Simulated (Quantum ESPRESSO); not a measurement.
# germanene, 1 layer: a series in biaxial strain, part 2 of 6

Aim: how the results for germanene, 1 layer change with biaxial strain.

Quantum ESPRESSO 7.5; plane-wave DFT, PBE, GBRV ultrasoft pseudopotentials.

So far. Step 2 (Relaxing cell and ions of the reference):  The last row is no step: it is a fresh SCF in the final cell with a new plane-wave basis, +0 meV from the row before.

## (3) Relaxation with pw.x, -4 %

m0.relax.in reads:

```
&control
  prefix = 'm0.relax'
  outdir = './out'
  pseudo_dir = './pseudo'
  nstep = 40
  forc_conv_thr = 0.0003
  calculation = 'relax'
  tstress = .true.
/
&system
  ibrav = 0
  nat = 2
  ntyp = 1
  ecutwfc = 50
  ecutrho = 250
  occupations = 'smearing'
  smearing = 'fd'
  degauss = 0.002
/
&electrons
  conv_thr = 1e-09
  mixing_beta = 0.4
  electron_maxstep = 120
  mixing_mode = 'plain'
/
&ions
/
ATOMIC_SPECIES
  Ge  72.6300  ge_pbe_v1.4.uspp.F.UPF
CELL_PARAMETERS angstrom
  3.87855840864000 0.00000000000000 0.00000000000000
  -1.93927920480000 3.35893011168000 0.00000000000000
  0.00000000000000 0.00000000000000 15.69000000000000
ATOMIC_POSITIONS crystal
  Ge  0.666666666700 0.333333333300 0.478361817900
  Ge  0.333333333300 0.666666666700 0.521638182100
K_POINTS automatic
  12 12 1 0 0 0
```

The run is started by

```sh
OMP_NUM_THREADS=1 mpirun -n 4 pw.x -nk 4 -in m0.relax.in > m0.relax.out
```

Output:

```text
[banner, memory and clock lines left out]
Program PWSCF v.7.5 starts
[citation notice left out]

[...]
Message from routine setup:
[...]
bravais-lattice index     =            0
     lattice parameter (alat)  =       7.3294  a.u.
     unit-cell volume          =    1379.4020 (a.u.)^3
     number of atoms/cell      =            2
     number of atomic types    =            1
     number of electrons       =        28.00
     number of Kohn-Sham states=           18
     kinetic-energy cutoff     =      50.0000  Ry
     charge density cutoff     =     250.0000  Ry
     scf convergence threshold =      1.0E-09
     mixing beta               =       0.4000
     number of iterations used =            8  plain     mixing
     energy convergence thresh.=      1.0E-04
     force convergence thresh. =      3.0E-04
     Exchange-correlation=  SLA  PW   PBX  PBC
                           (   1   4   3   4   0   0   0)
     nstep                     =           40

[...]
PseudoPot. # 1 for Ge read from file:
     ./pseudo/ge_pbe_v1.4.uspp.F.UPF
     Pseudo is Ultrasoft + core correction, Zval = 14.0
     Generated by new atomic code, or converted to UPF format
     Using radial grid of  873 points,  6 beta functions with:
                l(1) =   0
                l(2) =   0
                l(3) =   1
                l(4) =   1
                l(5) =   2
                l(6) =   2
     Q(r) pseudized with  8 coefficients,  rinner =    1.400   1.400   1.400
                                                       1.400   1.400

     atomic species   valence    mass     pseudopotential
     Ge               14.00    72.63000     Ge( 1.00)

     12 Sym. Ops., with inversion, found

[...]
number of k points=    19  Fermi-Dirac smearing, width (Ry)=  0.0020
[...]
Dense  grid:    92081 G-vectors     FFT dimensions: (  40,  40, 150)

     Smooth grid:    66073 G-vectors     FFT dimensions: (  36,  36, 135)

     Initial potential from superposition of free atoms

     starting charge      27.9983, renormalised to      28.0000

     negative rho (up, down):  1.701E-04 0.000E+00
     Starting wfcs are   18 randomized atomic wfcs

     per-process dynamical memory:    64.5 Mb

     Self-consistent Calculation

     iteration #  1     ecut=    50.00 Ry     beta= 0.40
     Davidson diagonalization with overlap
     ethr =  1.00E-02,  avg # of iterations =  3.9

     Threshold (ethr) on eigenvalues was too large:
     Diagonalizing with lowered threshold

     Davidson diagonalization with overlap
     ethr =  1.62E-04,  avg # of iterations =  2.9

     negative rho (up, down):  2.267E-04 0.000E+00

     total energy              =    -427.22406377 Ry
     estimated scf accuracy    <       0.04880506 Ry

     iteration #  2     ecut=    50.00 Ry     beta= 0.40
[...]
negative rho (up, down):  2.873E-04 0.000E+00

[...]
total energy              =    -427.22196109 Ry
     estimated scf accuracy    <       0.01106090 Ry

     iteration #  3     ecut=    50.00 Ry     beta= 0.40
[...]
negative rho (up, down):  3.102E-04 0.000E+00

[...]
total energy              =    -427.22309695 Ry
     estimated scf accuracy    <       0.00041594 Ry

     iteration #  4     ecut=    50.00 Ry     beta= 0.40
[...]
negative rho (up, down):  3.220E-04 0.000E+00

[...]
total energy              =    -427.22313868 Ry
     estimated scf accuracy    <       0.00004413 Ry

     iteration #  5     ecut=    50.00 Ry     beta= 0.40
[...]
negative rho (up, down):  3.276E-04 0.000E+00

[...]
total energy              =    -427.22314880 Ry
     estimated scf accuracy    <       0.00000449 Ry

     iteration #  6     ecut=    50.00 Ry     beta= 0.40
[...]
negative rho (up, down):  3.314E-04 0.000E+00

[...]
total energy              =    -427.22314918 Ry
     estimated scf accuracy    <       0.00000045 Ry

     iteration #  7     ecut=    50.00 Ry     beta= 0.40
[...]
negative rho (up, down):  3.340E-04 0.000E+00

[...]
total energy              =    -427.22314934 Ry
     estimated scf accuracy    <       0.00000003 Ry

     iteration #  8     ecut=    50.00 Ry     beta= 0.40
[...]
negative rho (up, down):  3.382E-04 0.000E+00

[...]
End of self-consistent calculation

          k = 0.0000 0.0000 0.0000 (  8245 PWs)   bands (ev):

   -26.1601 -26.1601 -26.0830 -26.0830 -26.0441 -25.9642 -25.8387 -25.8387
   -25.8093 -25.8093 -13.4508  -5.2894  -1.9330  -1.9330  -0.2691   0.5686
     2.5650   2.5650

          k = 0.0000 0.0962 0.0000 (  8255 PWs)   bands (ev):

   -26.1645 -26.1641 -26.0815 -26.0766 -26.0427 -25.9606 -25.8504 -25.8499
   -25.8006 -25.7983 -13.3666  -5.2811  -2.8388  -2.1199   0.5325   0.6203
     2.4650   2.6361

[...]
the Fermi energy is    -1.6571 ev

!    total energy              =    -427.22314936 Ry
     estimated scf accuracy    <          7.9E-10 Ry
     smearing contrib. (-TS)   =      -0.00007704 Ry
     internal energy E=F+TS    =    -427.22307232 Ry

     The total energy is F=E-TS. E is the sum of the following terms:
     one-electron contribution =   -1053.73552132 Ry
     hartree contribution      =     542.82925542 Ry
     xc contribution           =    -116.55482235 Ry
     ewald contribution        =     200.23801593 Ry

     convergence has been achieved in   8 iterations

     negative rho (up, down):  3.382E-04 0.000E+00

     Forces acting on atoms (cartesian axes, Ry/au):

     atom    1 type  1   force =     0.00000000    0.00000000   -0.01115954
     atom    2 type  1   force =     0.00000000    0.00000000    0.01115954

     Total force =     0.015782     Total SCF correction =     0.000147

     Computing stress (Cartesian axis) and pressure

     negative rho (up, down):  3.382E-04 0.000E+00
          total   stress  (Ry/bohr**3)                   (kbar)     P=       15.34
   0.00015165   0.00000000   0.00000000           22.31        0.00        0.00
   0.00000000   0.00015165   0.00000000            0.00       22.31        0.00
   0.00000000   0.00000000   0.00000958            0.00        0.00        1.41

     BFGS Geometry Optimization
     Energy error            =      2.5E-04 Ry
     Gradient error          =      1.1E-02 Ry/Bohr

     number of scf cycles    =   1
     number of bfgs steps    =   0

     energy             new  =    -427.2231493583 Ry

     new trust radius        =       0.0111595396 bohr
     new conv_thr            =       0.0000000010 Ry

ATOMIC_POSITIONS (crystal)
Ge               0.6666666667        0.3333333333        0.4779854397
Ge               0.3333333333        0.6666666667        0.5220145603

[...]
NEW-OLD atomic charge density approx. for the potential

     negative rho (up, down):  3.347E-04 0.000E+00

     per-process dynamical memory:    70.2 Mb

[...]
!    total energy              =    -427.22338120 Ry
[...]
Total force =     0.013470     Total SCF correction =     0.000026
[...]
number of bfgs steps    =   1
[...]
energy             new  =    -427.2233811984 Ry
[...]
WARNING: bfgs curvature condition failed, Theta= 0.937
     new trust radius        =       0.0122754935 bohr
[...]
!    total energy              =    -427.22359055 Ry
[...]
Total force =     0.010630     Total SCF correction =     0.000024
[...]
number of bfgs steps    =   2
[...]
energy             new  =    -427.2235905502 Ry
[...]
new trust radius        =       0.0184132403 bohr
[...]
!    total energy              =    -427.22381152 Ry
[...]
Total force =     0.006314     Total SCF correction =     0.000012
[...]
number of bfgs steps    =   3
[...]
energy             new  =    -427.2238115220 Ry
[...]
new trust radius        =       0.0269405437 bohr
[...]
!    total energy              =    -427.22393572 Ry
[...]
Total force =     0.000505     Total SCF correction =     0.000018
[...]
number of bfgs steps    =   4
[...]
energy             new  =    -427.2239357222 Ry
[...]
new trust radius        =       0.0023420897 bohr
[...]
Self-consistent Calculation

     iteration #  1     ecut=    50.00 Ry     beta= 0.40
     Davidson diagonalization with overlap
     ethr =  1.00E-06,  avg # of iterations =  2.0

     Threshold (ethr) on eigenvalues was too large:
     Diagonalizing with lowered threshold

     Davidson diagonalization with overlap
     ethr =  3.70E-10,  avg # of iterations =  4.1

     negative rho (up, down):  3.356E-04 0.000E+00

     total energy              =    -427.22393665 Ry
     estimated scf accuracy    <       0.00000009 Ry

[...]
iteration #  5     ecut=    50.00 Ry     beta= 0.40
[...]
negative rho (up, down):  3.360E-04 0.000E+00

[...]
End of self-consistent calculation

          k = 0.0000 0.0000 0.0000 (  8245 PWs)   bands (ev):

   -26.0618 -26.0618 -25.9804 -25.9804 -25.9319 -25.8925 -25.7477 -25.7477
   -25.7112 -25.7112 -13.2718  -5.3828  -1.7170  -1.7170  -0.0516   0.3985
     2.6634   2.6634

          k = 0.0000 0.0962 0.0000 (  8255 PWs)   bands (ev):

   -26.0644 -26.0641 -25.9796 -25.9750 -25.9309 -25.8885 -25.7574 -25.7567
   -25.7058 -25.7030 -13.1876  -5.3753  -2.6139  -1.9043   0.4476   0.7352
     2.5058   2.6273

[...]
the Fermi energy is    -1.6839 ev

!    total energy              =    -427.22393665 Ry
     estimated scf accuracy    <          5.3E-12 Ry
     smearing contrib. (-TS)   =      -0.00010437 Ry
     internal energy E=F+TS    =    -427.22383228 Ry

     The total energy is F=E-TS. E is the sum of the following terms:
     one-electron contribution =   -1047.32607584 Ry
     hartree contribution      =     539.71996066 Ry
     xc contribution           =    -116.53552233 Ry
     ewald contribution        =     196.91780523 Ry

     convergence has been achieved in   5 iterations

     negative rho (up, down):  3.360E-04 0.000E+00

     Forces acting on atoms (cartesian axes, Ry/au):

     atom    1 type  1   force =     0.00000000    0.00000000   -0.00005521
     atom    2 type  1   force =     0.00000000    0.00000000    0.00005521

     Total force =     0.000078     Total SCF correction =     0.000004

     Computing stress (Cartesian axis) and pressure

     negative rho (up, down):  3.360E-04 0.000E+00
          total   stress  (Ry/bohr**3)                   (kbar)     P=       12.74
   0.00013066   0.00000000   0.00000000           19.22        0.00        0.00
   0.00000000   0.00013066   0.00000000            0.00       19.22        0.00
   0.00000000   0.00000000  -0.00000148            0.00        0.00       -0.22

     Energy error            =      9.2E-07 Ry
     Gradient error          =      5.5E-05 Ry/Bohr

     bfgs converged in   6 scf cycles and   5 bfgs steps
     (criteria: energy <  1.0E-04 Ry, force <  3.0E-04 Ry/Bohr)

     End of BFGS Geometry Optimization

     Final energy             =    -427.2239366467 Ry

     File ./out/m0.relax.bfgs deleted, as requested
Begin final coordinates

ATOMIC_POSITIONS (crystal)
Ge               0.6666666667        0.3333333333        0.4759627832
Ge               0.3333333333        0.6666666667        0.5240372168
End final coordinates

[...]
```

It took 76 s on 4 MPI ranks of Arm Neoverse V1, shared host; peak memory 0.61 GiB.

Relaxation path:

```csv
step,energy less that of the first step (eV),largest force (eV/Å)
1,0.0000,0.2869
2,-0.0032,0.2449
3,-0.0060,0.1933
4,-0.0090,0.1148
5,-0.0107,0.0092
6,-0.0107,0.0014
```

The atoms that moved most (Å):

```csv
atom,dx,dy,dz,length
Ge1,0.000,0.000,-0.038,0.038
Ge2,0.000,0.000,0.038,0.038
```

Final coordinates:

```
CELL_PARAMETERS angstrom
3.87856 0.00000 0.00000
-1.93928 3.35893 0.00000
0.00000 0.00000 15.69000
ATOMIC_POSITIONS crystal
Ge 0.66667 0.33333 0.47596
Ge 0.33333 0.66667 0.52404
```

The relaxation lowers the energy by 5 meV an atom.

Read from the output:

- free energy: -5812.6778 eV
- energy at zero smearing: -5812.6771 eV
- Fermi energy: -1.684 eV

## (4) Ground state, -4 %

The self-consistent run of this member.

m0.scf.in reads:

```
&control
  prefix = 'm0.scf'
  outdir = './out'
  pseudo_dir = './pseudo'
  calculation = 'scf'
  tprnfor = .true.
/
&system
  ibrav = 0
  nat = 2
  ntyp = 1
  ecutwfc = 40
  ecutrho = 200
  occupations = 'smearing'
  smearing = 'fd'
  degauss = 0.002
  nbnd = 18
/
&electrons
  conv_thr = 1e-09
  mixing_beta = 0.4
  electron_maxstep = 120
  mixing_mode = 'plain'
/
ATOMIC_SPECIES
  Ge  72.6300  ge_pbe_v1.4.uspp.F.UPF
CELL_PARAMETERS angstrom
  3.87855840864000 0.00000000000000 0.00000000000000
  -1.93927920480000 3.35893011168000 0.00000000000000
  0.00000000000000 0.00000000000000 15.69000000000000
ATOMIC_POSITIONS crystal
  Ge  0.666666666700 0.333333333300 0.475962783200
  Ge  0.333333333300 0.666666666700 0.524037216800
K_POINTS automatic
  12 12 1 0 0 0
```

The run is started by

```sh
OMP_NUM_THREADS=1 mpirun -n 4 pw.x -nk 4 -in m0.scf.in > m0.scf.out
```

Output:

```text
[banner, memory and clock lines left out]
Program PWSCF v.7.5 starts
[citation notice left out]

[...]
Message from routine setup:
[...]
bravais-lattice index     =            0
     lattice parameter (alat)  =       7.3294  a.u.
     unit-cell volume          =    1379.4020 (a.u.)^3
     number of atoms/cell      =            2
     number of atomic types    =            1
     number of electrons       =        28.00
     number of Kohn-Sham states=           18
     kinetic-energy cutoff     =      40.0000  Ry
     charge density cutoff     =     200.0000  Ry
     scf convergence threshold =      1.0E-09
     mixing beta               =       0.4000
     number of iterations used =            8  plain     mixing
     Exchange-correlation=  SLA  PW   PBX  PBC
                           (   1   4   3   4   0   0   0)

[...]
PseudoPot. # 1 for Ge read from file:
     ./pseudo/ge_pbe_v1.4.uspp.F.UPF
     Pseudo is Ultrasoft + core correction, Zval = 14.0
     Generated by new atomic code, or converted to UPF format
     Using radial grid of  873 points,  6 beta functions with:
                l(1) =   0
                l(2) =   0
                l(3) =   1
                l(4) =   1
                l(5) =   2
                l(6) =   2
     Q(r) pseudized with  8 coefficients,  rinner =    1.400   1.400   1.400
                                                       1.400   1.400

     atomic species   valence    mass     pseudopotential
     Ge               14.00    72.63000     Ge( 1.00)

     12 Sym. Ops., with inversion, found

[...]
number of k points=    19  Fermi-Dirac smearing, width (Ry)=  0.0020
[...]
Dense  grid:    66073 G-vectors     FFT dimensions: (  36,  36, 135)

     Smooth grid:    47177 G-vectors     FFT dimensions: (  30,  30, 120)

     Initial potential from superposition of free atoms

     starting charge      27.9983, renormalised to      28.0000

     negative rho (up, down):  2.352E-04 0.000E+00
     Starting wfcs are   18 randomized atomic wfcs

     per-process dynamical memory:    47.7 Mb

     Self-consistent Calculation

     iteration #  1     ecut=    40.00 Ry     beta= 0.40
     Davidson diagonalization with overlap
     ethr =  1.00E-02,  avg # of iterations =  3.8

     Threshold (ethr) on eigenvalues was too large:
     Diagonalizing with lowered threshold

     Davidson diagonalization with overlap
     ethr =  1.68E-04,  avg # of iterations =  3.1

     negative rho (up, down):  1.144E-04 0.000E+00

     total energy              =    -427.22369423 Ry
     estimated scf accuracy    <       0.05091436 Ry

     iteration #  2     ecut=    40.00 Ry     beta= 0.40
[...]
negative rho (up, down):  1.201E-04 0.000E+00

[...]
total energy              =    -427.22192499 Ry
     estimated scf accuracy    <       0.01090581 Ry

     iteration #  3     ecut=    40.00 Ry     beta= 0.40
[...]
negative rho (up, down):  1.055E-04 0.000E+00

[...]
total energy              =    -427.22306063 Ry
     estimated scf accuracy    <       0.00051869 Ry

     iteration #  4     ecut=    40.00 Ry     beta= 0.40
[...]
negative rho (up, down):  7.234E-05 0.000E+00

[...]
total energy              =    -427.22309437 Ry
     estimated scf accuracy    <       0.00017285 Ry

     iteration #  5     ecut=    40.00 Ry     beta= 0.40
[...]
negative rho (up, down):  5.123E-05 0.000E+00

[...]
total energy              =    -427.22314162 Ry
     estimated scf accuracy    <       0.00003357 Ry

     iteration #  6     ecut=    40.00 Ry     beta= 0.40
[...]
negative rho (up, down):  4.495E-05 0.000E+00

[...]
total energy              =    -427.22314076 Ry
     estimated scf accuracy    <       0.00000555 Ry

     iteration #  7     ecut=    40.00 Ry     beta= 0.40
[...]
negative rho (up, down):  4.517E-05 0.000E+00

[...]
total energy              =    -427.22314202 Ry
     estimated scf accuracy    <       0.00000007 Ry

     iteration #  8     ecut=    40.00 Ry     beta= 0.40
[...]
negative rho (up, down):  4.670E-05 0.000E+00

[...]
total energy              =    -427.22314207 Ry
     estimated scf accuracy    <          3.8E-09 Ry

     iteration #  9     ecut=    40.00 Ry     beta= 0.40
[...]
negative rho (up, down):  4.817E-05 0.000E+00

[...]
total energy              =    -427.22314205 Ry
     estimated scf accuracy    <          6.4E-09 Ry

     iteration # 10     ecut=    40.00 Ry     beta= 0.40
[...]
negative rho (up, down):  5.100E-05 0.000E+00

[...]
End of self-consistent calculation

          k = 0.0000 0.0000 0.0000 (  5945 PWs)   bands (ev):

   -26.0590 -26.0590 -25.9775 -25.9775 -25.9289 -25.8894 -25.7448 -25.7448
   -25.7082 -25.7082 -13.2716  -5.3826  -1.7167  -1.7167  -0.0516   0.4026
     2.6638   2.6638

          k = 0.0000 0.0962 0.0000 (  5941 PWs)   bands (ev):

   -26.0616 -26.0613 -25.9767 -25.9722 -25.9279 -25.8854 -25.7545 -25.7538
   -25.7028 -25.7000 -13.1875  -5.3752  -2.6136  -1.9040   0.4515   0.7354
     2.5420   2.7046

[...]
the Fermi energy is    -1.6835 ev

!    total energy              =    -427.22314204 Ry
     estimated scf accuracy    <          3.1E-10 Ry
     smearing contrib. (-TS)   =      -0.00010437 Ry
     internal energy E=F+TS    =    -427.22303767 Ry

     The total energy is F=E-TS. E is the sum of the following terms:
     one-electron contribution =   -1047.32761848 Ry
     hartree contribution      =     539.72338106 Ry
     xc contribution           =    -116.53660550 Ry
     ewald contribution        =     196.91780526 Ry

     convergence has been achieved in  10 iterations

     negative rho (up, down):  5.100E-05 0.000E+00

     Forces acting on atoms (cartesian axes, Ry/au):

     atom    1 type  1   force =    -0.00000000   -0.00000000    0.00000468
     atom    2 type  1   force =     0.00000000    0.00000000   -0.00000468

     Total force =     0.000007     Total SCF correction =     0.000084
     SCF correction compared to forces is large: reduce conv_thr to get better values

[...]
```

Elapsed: 12 s, on 4 MPI ranks; peak memory 0.4 GiB; 48 s of CPU time.

Read from the output:

- free energy: -5812.6670 eV
- energy at zero smearing: -5812.6663 eV
- Fermi energy: -1.683 eV
- valence top, on the run's zero: -1.696 eV
- conduction bottom, on the run's zero: -1.696 eV
- gap by band count: 9.33e-9 eV

By band count these two levels touch or overlap: there is no gap, and they are no band edges.

## (5) Potential by pp.x, -4 %

plot_num = 11 writes the bare and Hartree potential, from which vacuum levels or, in a crystal, the mean potential are read.

m0.pot.in reads:

```
&inputpp
  prefix = 'm0.scf'
  outdir = './out'
  filplot = 'm0.pot.dat'
  plot_num = 11
/
```

The run is started by

```sh
OMP_NUM_THREADS=1 mpirun -n 4 pp.x -in m0.pot.in > m0.pot.out
```

Output:

```text
[banner, memory and clock lines left out]
Program POST-PROC v.7.5 starts

          URL

     ./out/m0.scf.save/

     IMPORTANT: XC functional enforced from input :
     Exchange-correlation= PBE
                           (   1   4   3   4   0   0   0)
     Any further DFT definition will be discarded
     Please, verify this is what you really want

     negative rho (up, down):  5.100E-05 0.000E+00

     Calling punch_plot, plot_num =  11
     Writing data to file  m0.pot.dat
     Message from routine chdens:
     namelist plot not found or invalid, exiting
```

Elapsed: 0.83 s, on 4 MPI ranks; peak memory 0.09 GiB.

Read from the output:

| Property | Result |
| --- | --- |
| work function of the upper face | 4.432 eV |
| slope of the potential above | 8.34e-5 eV/Å |
| upper vacuum line continued to the top atoms, over the Fermi level | 4.431 eV |
| work function of the lower face | 4.432 eV |
| slope of the potential below | -5.47e-5 eV/Å |
| lower vacuum line continued to the bottom atoms, over the Fermi level | 4.431 eV |

Electrostatic potential energy of an electron; zero at the Fermi level. The potential energy, planar mean by z:

```csv
z (Å),"potential energy, planar mean (eV)"
0,4.43
1,4.43
2,4.43
3,4.43
4,4.43
5,4.39
6,3.76
7,-3.92
8,-10.9
9,0.102
10,4.14
11,4.41
12,4.43
13,4.43
14,4.43
15,4.43
```

(Continued in part 3 of 6.)

[Logs are printed without paths, hosts, clocks, repeated set-up lines and the standing remarks that a program may print on its own settings, such as how far it seeks lower states.]

[Hosts, paths, dates, database ids (printed as entryN), source tags and the programs' standing remarks are cut or masked in the printed files.]

[Maps of the electrostatic potential energy from the unnamed code leave out the sawtooth potential of an applied field or a dipole correction, so their vacuum need not be flat; planar profiles and work functions include it.]
